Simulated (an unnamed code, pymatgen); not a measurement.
**BaNiI₆: diffraction from a script**

Wanted: positions, intensities and indices of the lines of BaNiI6. The structure is made up (other elements in a known structure type) and was relaxed with DFT (PBEsol) in that symmetry; it need not be stable.

Library: pymatgen 2026.9.24; kinematic powder X-ray diffraction, neutral independent atoms without anomalous dispersion, Lorentz-polarisation factor of an unpolarised beam without monochromator.

## Run 1: Cu Kα1 X-rays, λ = 1.54056 Å

POSCAR:

```
sample
1.0
   10.6723496700     0.0000000000     0.0000000000
   -5.3361748300     9.2425259300     0.0000000000
    0.0000000000     0.0000000000     8.4435832700
Ba I Ni
3 18 3
Direct
0.00000000 0.00000000 0.50000000
0.66666667 0.33333333 0.83333333
0.33333333 0.66666667 0.16666667
0.21656000 0.43312000 0.49323000
0.56688000 0.78344000 0.49323000
0.21656000 0.78344000 0.49323000
0.43312000 0.21656000 0.50677000
0.78344000 0.56688000 0.50677000
0.78344000 0.21656000 0.50677000
0.88323000 0.76645000 0.82656000
0.23355000 0.11677000 0.82656000
0.88323000 0.11677000 0.82656000
0.09979000 0.54989000 0.84010000
0.45011000 0.90021000 0.84010000
0.45011000 0.54989000 0.84010000
0.54989000 0.09979000 0.15990000
0.90021000 0.45011000 0.15990000
0.54989000 0.45011000 0.15990000
0.76645000 0.88323000 0.17344000
0.11677000 0.23355000 0.17344000
0.11677000 0.88323000 0.17344000
0.00000000 0.00000000 0.00000000
0.66666667 0.33333333 0.33333333
0.33333333 0.66666667 0.66666667
```

Contents of run.py:

```python
from pymatgen.analysis.diffraction.xrd import XRDCalculator
from pymatgen.core import Structure

s = Structure.from_file("POSCAR")
print(s.composition.formula, "|", len(s), "sites | density %.3f g/cm^3" % s.density)
calc = XRDCalculator(wavelength="CuKa1", debye_waller_factors={"Ba": 0.49, "I": 0.41, "Ni": 0.53})
pat = calc.get_pattern(s, two_theta_range=(1, 40))
from math import pi
print("  2theta        Q        d        I  hkl")
for tt, d, i, hkls in zip(pat.x, pat.d_hkls, pat.y, pat.hkls):
    if i >= 0.1:
        print(f"{tt:8.3f} {2 * pi / d:8.4f} {d:8.4f} {i:8.2f}  " + " ".join("(" + " ".join(map(str, h["hkl"])) + ")x%d" % h["multiplicity"] for h in hkls))
```

```console
$ python run.py
```

```text
Ba3 Ni3 I18 | 24 sites | density 5.727 g/cm^3
  2theta        Q        d        I  hkl
  14.196   1.0079   6.2339     1.85  (1 0 -1 1)x12
  16.599   1.1775   5.3362    15.96  (2 -1 -1 0)x6
  21.907   1.5499   4.0538    21.12  (2 0 -2 1)x12
  23.143   1.6362   3.8401     0.49  (1 0 -1 2)x12
  27.611   1.9465   3.2280   100.00  (3 -1 -2 1)x24
  28.615   2.0158   3.1169     0.64  (2 0 -2 2)x12
  28.958   2.0394   3.0808     5.43  (3 0 -3 0)x6
  31.767   2.2324   2.8145    30.25  (0 0 0 3)x2
  33.261   2.3345   2.6914    98.72  (3 -1 -2 2)x24
  33.560   2.3549   2.6681    10.26  (4 -2 -2 0)x6
  36.605   2.5616   2.4529     7.80  (4 -1 -3 1)x24
```

It took 2.4 s on 4 threads of Intel(R) Xeon(R) Platinum 8488C (Sapphire Rapids) (shared host), peak memory 0.18 GiB.

11 lines are printed; the strongest is 211 at 27.61° (d = 3.228 Å).

**Reading.** The cell of run 1 is trigonal, R-3m. All indices obey -h+k+l=3n, so the lattice is rhombohedrally centred (R). The space group sets no further condition on zones or rows. Absences alone leave R3, R-3, R32, R3m and R-3m; intensities must choose among them. pymatgen writes hexagonal indices with four numbers and prints one member of each family of equal d, which need not be the member that the centring allows; its multiplicities count absent members too.

[Logs are printed without paths, hosts, clocks, repeated set-up lines and the standing remarks that a program may print on its own settings, such as how far it seeks lower states.]

[A formula made up here can match a known compound.]
